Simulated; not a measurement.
# Simulated STM of H-type CrSe2, 2 layers, 3R stacking

Wanted: filled- and empty-state images of H-type CrSe2, 2 layers, 3R stacking.

Main program and level: unnamed code; plane-wave DFT, PBE-D4, built-in PAW, in the first sound run; inputs show where later runs differ.

This is a report of a sequence of runs, with most program output left out.

## (1) The structure

The cell holds 6 atoms: 4 Se and 2 Cr. Cell: a = 3.210 Å, b = 3.210 Å, c = 50.237 Å, α = 90.0°, β = 90.0°, γ = 120.0°. Vacuum lies along c.

## (2) Relaxing the slab

The starting cell is a guess, so the in-plane lattice and the atoms are relaxed first, with the slab cut off from its images along the normal.

Input file input.yaml:

```yaml
crystal:
  lattice:
    - [3.21, 0.0, 0.0]
    - [-1.605, 2.7799415461, 0.0]
    - [0.0, 0.0, 50.2374502693]
  atoms:
    - { symbol: Se, position: [0.3333333333, 0.6666666667, 0.4040810171] }
    - { symbol: Cr, position: [0.0, 0.0, 0.4366137702] }
    - { symbol: Se, position: [0.3333333333, 0.6666666667, 0.4691465233] }
    - { symbol: Se, position: [0.6666666667, 0.3333333333, 0.5308534767] }
    - { symbol: Cr, position: [0.3333333333, 0.6666666667, 0.5633862298] }
    - { symbol: Se, position: [0.6666666667, 0.3333333333, 0.5959189829] }
  periodic: [true, true, false]
kpoints:
  mp_grid: { grid: [10, 10, 1] }
hamiltonian:
  xc: pbe
  dispersion: d4
scf:
  occupations: { method: fermi_dirac, width: 0.05 }
  convergence: { dr2_threshold: 1.0e-09 }
relax:
  f_tol: 0.015
  max_steps: 90
  cell: {}
output:
  write_potential: true
  write_density: true
  volumetric_format: npy
```

Command:

```sh
> dft run input.yaml --threads 2 --pin off --max-ram 3072MiB --backend cpu --events-out ev --progress --plain --runs-dir out
```

It took 51 s on 2 threads of AMD EPYC 9R45, shared host; peak memory 0.89 GiB.

This run has no spin polarisation, although Cr can carry a moment.

The steps of the relaxation:

| step | energy less that of the first step (eV) | largest force component (eV/Å) | volume (Å³) |
| --- | --- | --- | --- |
| 1 | 0.0000 | 1.0574 | 448.30 |
| 2 | -0.1526 | 0.4613 | 445.34 |
| 3 | -0.1778 | 0.1779 | 436.13 |
| 4 | -0.1856 | 0.1317 | 436.06 |
| 5 | -0.1902 | 0.0143 | 436.43 |
| 6 | -0.1906 | 0.0102 | 436.41 |
| 7 | -0.1906 | 0.0047 | 436.51 |
| 8* | -0.1902 | 0.0047 | 436.51 |

Relaxation steps marked * repeat the geometry before them on a plane-wave basis chosen anew for their cell, so energy and pressure can jump there.

Forces are held to the 6 operations that the run works with; a distortion that breaks them can't arise in this run.

| cell as run | before | after | change |
| --- | --- | --- | --- |
| a (Å) | 3.210 | 3.168 | -1.3 % |
| b (Å) | 3.210 | 3.168 | -1.3 % |

The atoms that moved most (Å, along periodic axes as changes of fractional coordinates times the final cell, across vacuum about the mean position):

| atom | dx | dy | dz | length |
| --- | --- | --- | --- | --- |
| Se6 | 0.000 | 0.000 | -0.130 | 0.130 |
| Se1 | 0.000 | 0.000 | 0.130 | 0.130 |
| Cr2 | 0.000 | 0.000 | 0.069 | 0.069 |
| Cr5 | 0.000 | 0.000 | -0.068 | 0.068 |

Final coordinates:

```cif
data_structure
_symmetry_space_group_name_H-M 'P 1'
_symmetry_Int_Tables_number 1
_cell_length_a 3.1675
_cell_length_b 3.1675
_cell_length_c 50.2375
_cell_angle_alpha 90.000
_cell_angle_beta 90.000
_cell_angle_gamma 120.000
_cell_volume 436.51
loop_
_atom_site_label
_atom_site_type_symbol
_atom_site_fract_x
_atom_site_fract_y
_atom_site_fract_z
_atom_site_occupancy
Se1 Se 0.33333 0.66667 0.40667 1
Cr2 Cr 0.00000 0.00000 0.43798 1
Se3 Se 0.33333 0.66667 0.46922 1
Se4 Se 0.66667 0.33333 0.53077 1
Cr5 Cr 0.33333 0.66667 0.56204 1
Se6 Se 0.66667 0.33333 0.59333 1
```

The lattice constant a goes from 3.210 to 3.168 Å.

## (3) Images and spectra

This step: plane-wave DFT, PBE-D4, built-in PAW; Tersoff-Hamann images.

In the Tersoff-Hamann model the current follows the density of the states between the Fermi level and the bias, at the tip's place. That density is a faint tail, so the mesh is dense, empty bands are added and converged tightly, and narrow windows give the spectrum.

The cell differs from the one that the last finished run ended in (c 50.237 → 26.377 Å).

Input file input.yaml:

```yaml
crystal:
  lattice:
    - [3.1675120396, 0.0, 0.0]
    - [-1.5837560198, 2.7431458931, 0.0]
    - [0.0, 0.0, 26.3772569493]
  atoms:
    - { symbol: Se, position: [0.3333333333, 0.6666666667, 0.3222473063] }
    - { symbol: Cr, position: [0.0, 0.0, 0.3818930528] }
    - { symbol: Se, position: [0.3333333333, 0.6666666667, 0.4413798223] }
    - { symbol: Se, position: [0.6666666667, 0.3333333333, 0.5586037755] }
    - { symbol: Cr, position: [0.3333333333, 0.6666666667, 0.6181579723] }
    - { symbol: Se, position: [0.6666666667, 0.3333333333, 0.6777526937] }
kpoints:
  mp_grid: { grid: [24, 24, 1] }
hamiltonian:
  xc: pbe
  dispersion: d4
scf:
  occupations: { method: fermi_dirac, width: 0.05 }
  convergence: { dr2_threshold: 1.0e-09 }
  n_extra_bands: 13
efield:
  axis: 3
  dipole_correction: true
  ramp_position: 0.97
  ramp_width: 0.06
output:
  band_densities:
    - { e_range: [-0.8, 0] }
    - { e_range: [-2.0, 0] }
    - { e_range: [-3.0, 0] }
    - { e_range: [0, 0.8] }
    - { e_range: [0, 2.0] }
    - { e_range: [0, 3.0] }
    - { e_range: [-3.0, -2.8] }
    - { e_range: [-2.8, -2.6] }
    - { e_range: [-2.6, -2.4] }
    - { e_range: [-2.4, -2.2] }
    - { e_range: [-2.2, -2.0] }
    - { e_range: [-2.0, -1.8] }
    - { e_range: [-1.8, -1.6] }
    - { e_range: [-1.6, -1.4] }
    - { e_range: [-1.4, -1.2] }
    - { e_range: [-1.2, -1.0] }
    - { e_range: [-1.0, -0.8] }
    - { e_range: [-0.8, -0.6] }
    - { e_range: [-0.6, -0.4] }
    - { e_range: [-0.4, -0.2] }
    - { e_range: [-0.2, 0.0] }
    - { e_range: [0.0, 0.2] }
    - { e_range: [0.2, 0.4] }
    - { e_range: [0.4, 0.6] }
    - { e_range: [0.6, 0.8] }
    - { e_range: [0.8, 1.0] }
    - { e_range: [1.0, 1.2] }
    - { e_range: [1.2, 1.4] }
    - { e_range: [1.4, 1.6] }
    - { e_range: [1.6, 1.8] }
    - { e_range: [1.8, 2.0] }
    - { e_range: [2.0, 2.2] }
    - { e_range: [2.2, 2.4] }
    - { e_range: [2.4, 2.6] }
    - { e_range: [2.6, 2.8] }
    - { e_range: [2.8, 3.0] }
  band_residual_tolerance: 0.0001
  dos: { projected: true, e_range: [-5, 4] }
  write_potential: true
  write_density: true
  volumetric_format: npy
```

Wall time 28 s (2 threads); peak memory 1.1 GiB; 54 s of CPU time.

Numbers from this step:

- dipole along the normal: 0.002755 e·Å
- decay constant at -0.8 V: 1.414 Å⁻¹
- decay constant at -2 V: 1.298 Å⁻¹
- decay constant at -3 V: 1.344 Å⁻¹
- decay constant at +0.8 V: 1.226 Å⁻¹
- decay constant at +2 V: 1.075 Å⁻¹
- decay constant at +3 V: 1.070 Å⁻¹
- step between the vacuum levels: -0.05738 eV

Tip height over the top atom over a1 and a2. Constant current at the density 5.817e-05 e/Å^3, sample bias +0.8 V.

Ten even steps from '_' (2.972 Å) to '@' (3.021 Å):
```
@@@@@@%%%%##****++====----====++****##%%%%@@@@@@
@@@@%%%%##**++++==----------==++++**##%%%%@@@@@@
@@%%%%##**++++==--::::::::--==++++**##%%%%@@@@@@
%%%%##**++==----::......::----==++**##%%%%@@@@@@
%%##**++==--::::........::::--==++**##%%%%%%%%%%
##**++++--::....______....::--++++**##%%%%%%%%%%
****++==--::..________..::--==++****####%%%%####
**++==--::..__________..::--==++****##########**
++==--::....________....::--==++****************
====--::....______....::--====++++**********++++
==----::............::----====++++++++++++++++==
==----::::::..::::::----======++++++++++++++====
====------::::------============================
========------==================================
++++++++====++++++++++++++================++++++
****++++++++++******++++++==============++++++**
**********************++++============++++******
##################****++++==========++++****####
%%%%%%%%%%%%%%####****++++========++++****####%%
%%%%%%%%%%%%%%%%##****++++======++++****##%%%%%%
@@@@@@@@@@%%%%%%##****++++====++++****##%%%%%%@@
@@@@@@@@@@%%%%####**++++======++++**####%%%%@@@@
@@@@@@@@@@%%%%##****++========++****##%%%%@@@@@@
@@@@@@@@%%%%##****++==========++****##%%%%@@@@@@
```
Columns: a1 from 0 to 0.958; rows upwards: a2 from 0 to 0.958.

Tip height over the top atom over a1 and a2. Constant current at the density 4.342e-07 e/Å^3, sample bias +0.8 V.

Ten even steps from '_' (4.993 Å) to '@' (5.010 Å):
```
@@@@@@%%####++====::::::::::::====++####%%@@@@@@
@@@@%%%%##**++==--::::::::::--==++**##%%%%@@@@@@
%%%%%%##**++==--::::::::::::--==++**##%%%%%%@@@@
%%####**++====::::::::::::::====++**####%%%%%%%%
####**++====--::::::::::::--====++**############
**++++====--::::::..::::::--====++++****######**
++====--::::::::....::::::::--====++++++++++++++
====--::::::::......::::::::--==================
--::::::::::........::::::::::------------------
::::::::::::::::::::::::::::::::::::::::::::::::
::::::::::::::::::::::::::::::................::
..::::::::::::::::::::::........................
::::::::::----::::::::::......____________......
::::----======----::::::....______________....::
--================--::....________________....::
====++++++++++====--::....______________....::--
++++********++++==--::....____________....::--==
**##########**++==--::....__________....::--==++
####%%%%####**++==--::....________....::--==++**
%%%%%%%%%%####++==--::....______....::--==++####
%%@@@@%%%%####++==--::............::--==++####%%
@@@@@@@@%%####++==--::..........::--==++####%%@@
@@@@@@@@%%##**++==--::::....::::--==++**##%%@@@@
@@@@@@%%%%##**++==--::::..::::--==++**##%%%%@@@@
```
Columns: a1 from 0 to 0.958; rows upwards: a2 from 0 to 0.958.

Tip height over the top atom over a1 and a2. Constant current at the density 7.296e-04 e/Å^3, sample bias +3 V.

Values in Å, 12 rows by 16 columns, each cell a mean:
```
2.91 2.92 2.94 2.95 2.98 2.99 3.00 3.01 3.01 3.00 2.99 2.97 2.95 2.93 2.91 2.91
2.93 2.94 2.95 2.96 2.98 2.98 2.99 2.99 2.99 2.98 2.97 2.96 2.94 2.93 2.93 2.93
2.96 2.97 2.97 2.97 2.98 2.98 2.98 2.98 2.98 2.97 2.97 2.97 2.96 2.96 2.96 2.96
2.99 2.99 2.98 2.98 2.98 2.97 2.97 2.98 2.98 2.99 2.99 2.99 3.00 3.00 3.00 3.00
3.01 3.00 2.99 2.98 2.98 2.97 2.98 2.99 3.00 3.01 3.02 3.03 3.03 3.03 3.03 3.03
3.02 3.01 2.99 2.98 2.98 2.98 2.99 3.01 3.03 3.04 3.05 3.06 3.06 3.06 3.05 3.04
3.02 3.00 2.98 2.97 2.98 2.99 3.01 3.03 3.05 3.06 3.08 3.08 3.08 3.07 3.06 3.04
3.00 2.98 2.97 2.97 2.98 2.99 3.02 3.04 3.06 3.08 3.09 3.09 3.08 3.07 3.05 3.03
2.97 2.96 2.95 2.96 2.98 3.00 3.03 3.05 3.07 3.08 3.09 3.08 3.07 3.05 3.03 3.00
2.94 2.93 2.93 2.95 2.98 3.00 3.03 3.05 3.07 3.07 3.07 3.06 3.04 3.02 2.99 2.97
2.91 2.91 2.92 2.95 2.98 3.00 3.03 3.04 3.06 3.06 3.05 3.03 3.01 2.99 2.95 2.93
2.90 2.91 2.93 2.95 2.98 3.00 3.02 3.03 3.03 3.03 3.02 3.00 2.97 2.95 2.92 2.91
```
Columns: a1 from 0 to 0.958; rows upwards: a2 from 0 to 0.958.

Tip height over the top atom over a1 and a2. Constant current at the density 2.827e-06 e/Å^3, sample bias -0.8 V.

Ten even steps from '0' (2.22 Å) to '9' (3.17 Å):
```
999999887776677788999999
999998877666667788999999
999988776555567788999999
999887665444566788999999
998876654334566788999999
888766532223566788899999
887765321123567788899998
877654210124567788889888
776543211234567788888888
776543222345677788888887
766544334456677888888887
766555555566777888888877
776666666677778888888877
777766677777788888888877
777777777778888888888887
888888888888888888888888
888888888888888888888888
899999888888888888888888
999999998888888888888899
999999999888888888889999
999999998888888888889999
999999998888777888899999
999999988877777788899999
999999888777777788899999
```
Columns: a1 from 0 to 0.958; rows upwards: a2 from 0 to 0.958.

Density over a1 and a2. Constant height 5 Å over the top atom, sample bias -3 V.

Values in units of 1e-6 e/Å³, 12 rows by 16 columns, each cell a mean:
```
1.2 1.2 1.2 1.2 1.2 1.2 1.2 1.2 1.2 1.2 1.2 1.2 1.2 1.2 1.2 1.2
1.2 1.2 1.2 1.2 1.2 1.2 1.2 1.2 1.2 1.2 1.2 1.2 1.2 1.2 1.2 1.2
1.2 1.2 1.2 1.2 1.1 1.1 1.1 1.1 1.1 1.2 1.2 1.2 1.2 1.2 1.2 1.2
1.2 1.2 1.2 1.1 1.1 1.1 1.1 1.1 1.2 1.2 1.2 1.2 1.2 1.2 1.2 1.2
1.2 1.2 1.2 1.1 1.1 1.1 1.1 1.2 1.2 1.2 1.2 1.2 1.3 1.3 1.2 1.2
1.2 1.2 1.2 1.1 1.1 1.1 1.2 1.2 1.2 1.2 1.3 1.3 1.3 1.3 1.3 1.2
1.2 1.2 1.2 1.2 1.2 1.2 1.2 1.2 1.3 1.3 1.3 1.3 1.3 1.3 1.3 1.2
1.2 1.2 1.2 1.2 1.2 1.2 1.2 1.3 1.3 1.3 1.3 1.3 1.3 1.3 1.3 1.2
1.2 1.2 1.2 1.2 1.2 1.2 1.2 1.3 1.3 1.3 1.3 1.3 1.3 1.3 1.2 1.2
1.2 1.2 1.2 1.2 1.2 1.2 1.3 1.3 1.3 1.3 1.3 1.3 1.3 1.2 1.2 1.2
1.2 1.2 1.2 1.2 1.2 1.2 1.2 1.3 1.3 1.3 1.3 1.2 1.2 1.2 1.2 1.2
1.2 1.2 1.2 1.2 1.2 1.2 1.2 1.2 1.2 1.2 1.2 1.2 1.2 1.2 1.2 1.2
```
Columns: a1 from 0 to 0.958; rows upwards: a2 from 0 to 0.958.

Local density of states 4 A over the top atom against energy, zero at the Fermi level of the run, which the smearing sets inside the gap; values in e/(Å³ eV):

| energy (eV) | mean over the cell | over Se (atom 6) | over Cr (atom 5) |
| --- | --- | --- | --- |
| -2.90 | 1.0e-6 | 1.3e-6 | 9.6e-7 |
| -2.70 | 1.5e-6 | 1.8e-6 | 1.4e-6 |
| -2.50 | 1.8e-6 | 2.1e-6 | 1.6e-6 |
| -2.30 | 6.9e-6 | 1.2e-5 | 3.8e-6 |
| -2.10 | 7.9e-6 | 1.2e-5 | 5.6e-6 |
| -1.90 | 9.5e-6 | 1.3e-5 | 7.2e-6 |
| -1.70 | 6.3e-6 | 8.0e-6 | 5.1e-6 |
| -1.50 | 1.0e-5 | 1.2e-5 | 8.6e-6 |
| -1.30 | 1.9e-5 | 2.1e-5 | 1.8e-5 |
| -1.10 | 6.6e-6 | 7.8e-6 | 5.8e-6 |
| -0.90 | 1.7e-5 | 1.9e-5 | 1.6e-5 |
| -0.70 | 3.9e-7 | 4.0e-7 | 5.8e-8 |
| -0.50 | 1.2e-7 | 8.6e-8 | 6.1e-8 |
| -0.30 | 2.6e-7 | 2.7e-7 | 2.5e-7 |
| -0.10 | 0 | 0 | 0 |
| 0.10 | 0 | 0 | 0 |
| 0.30 | 1.4e-8 | 7.9e-9 | 3.0e-8 |
| 0.50 | 6.3e-6 | 6.6e-6 | 6.2e-6 |
| 0.70 | 2.0e-5 | 1.9e-5 | 1.9e-5 |
| 0.90 | 3.8e-5 | 3.8e-5 | 3.7e-5 |
| 1.10 | 4.4e-5 | 4.4e-5 | 4.4e-5 |
| 1.30 | 5.6e-5 | 5.4e-5 | 5.5e-5 |
| 1.50 | 4.5e-5 | 4.6e-5 | 4.3e-5 |
| 1.70 | 3.8e-5 | 3.8e-5 | 3.7e-5 |
| 1.90 | 2.6e-5 | 2.7e-5 | 2.5e-5 |
| 2.10 | 1.8e-5 | 2.0e-5 | 1.8e-5 |
| 2.30 | 1.2e-5 | 1.5e-5 | 1.2e-5 |
| 2.50 | 6.2e-5 | 7.5e-5 | 6.7e-5 |
| 2.70 | 6.2e-5 | 8.8e-5 | 6.5e-5 |
| 2.90 | 4.5e-6 | 9.5e-6 | 2.9e-6 |

States from 0 to 0.8 eV. Planar mean of the window's density against height over the top atom:

| height over the top atom (Å) | planar mean of the window's density (e/Å³) |
| --- | --- |
| 1.50 | 0.00166 |
| 1.75 | 9.8e-4 |
| 2.00 | 5.7e-4 |
| 2.25 | 3.3e-4 |
| 2.50 | 1.9e-4 |
| 2.75 | 1.0e-4 |
| 3.00 | 5.8e-5 |
| 3.25 | 3.2e-5 |
| 3.50 | 1.8e-5 |
| 3.75 | 9.6e-6 |
| 4.00 | 5.2e-6 |
| 4.25 | 2.8e-6 |
| 4.50 | 1.5e-6 |
| 4.75 | 8.1e-7 |
| 5.00 | 4.3e-7 |
| 5.25 | 2.3e-7 |
| 5.50 | 1.3e-7 |
| 5.75 | 6.7e-8 |
| 6.00 | 3.6e-8 |
| 6.25 | 2.0e-8 |
| 6.50 | 1.1e-8 |
| 6.75 | 5.8e-9 |

Projected DOS per atom over height of the atomic layer and energy from the Fermi level. Layers: Se Cr Se Se Cr Se from below.

Values in states/eV, 22 rows by 6 columns, each cell a mean:
```
0.00 0.00 0.00 0.00 0.00 0.00
0.00 0.00 0.00 0.00 0.00 0.00
0.26 0.45 0.30 0.26 0.41 0.23
1.29 1.82 1.25 1.23 1.79 1.28
0.37 0.60 0.41 0.41 0.56 0.36
0.56 1.32 0.72 0.64 1.12 0.51
0.67 1.81 0.51 0.58 1.86 0.73
0.62 3.45 0.53 0.51 3.19 0.61
0.17 1.90 0.21 0.29 2.43 0.25
0.00 0.00 0.00 0.00 0.00 0.00
0.01 0.29 0.07 0.06 0.14 0.00
0.29 2.24 0.32 0.28 1.91 0.23
0.47 1.48 0.41 0.39 1.79 0.46
0.78 1.08 0.74 0.66 1.08 0.68
1.42 1.87 1.31 1.21 1.80 1.21
0.66 0.93 0.68 0.92 1.11 1.01
0.60 1.04 0.61 0.58 1.01 0.58
0.74 0.74 0.67 0.67 0.77 0.71
0.73 0.51 0.64 0.62 0.48 0.64
1.01 0.61 0.86 0.77 0.56 0.96
0.76 0.48 1.01 1.08 0.59 0.93
0.57 0.27 0.42 0.46 0.27 0.54
```
Columns: height of the atomic layer (Å) from 8.5 to 17.9 (not evenly spaced); rows upwards: energy from the Fermi level (eV) from -4.97 to 3.92.

Band density in the ca plane at fractional y = 0.667, with atoms of Se and Cr within 0.2 Å of it.

Ten steps, logarithmic in the rise over the least value, from '0' (-0.01 Å⁻³) to '9' (0.42 Å⁻³), each cell a mean:
```
22222222222222222222222455322222222333223332
22222222222222222222222455322222222333223332
22222222222222222222323444333332222222233443
22222222222222222223333333333343222222335774
22222222222222222222122222231144322222357996
22222222222222222222022222230044322222357997
22222222222222222223333333333343222222335874
22222222222222222223333444333332222222233553
```
Columns run along c (16.0 Å, from fractional 0.05 to 0.66 of the cell), rows up along a (3.2 Å). Atoms in or near the plane, at fractional coordinates: Se at (0.32, 0.33), Se at (0.44, 0.33), Cr at (0.62, 0.33).

(Part 1 of 2 ends here.)

[Logs are printed without paths, hosts, clocks, repeated set-up lines and the standing remarks that a program may print on its own settings, such as how far it seeks lower states.]

[Hosts, paths, dates, database ids (printed as entryN), source tags and the programs' standing remarks are cut or masked in the printed files.]
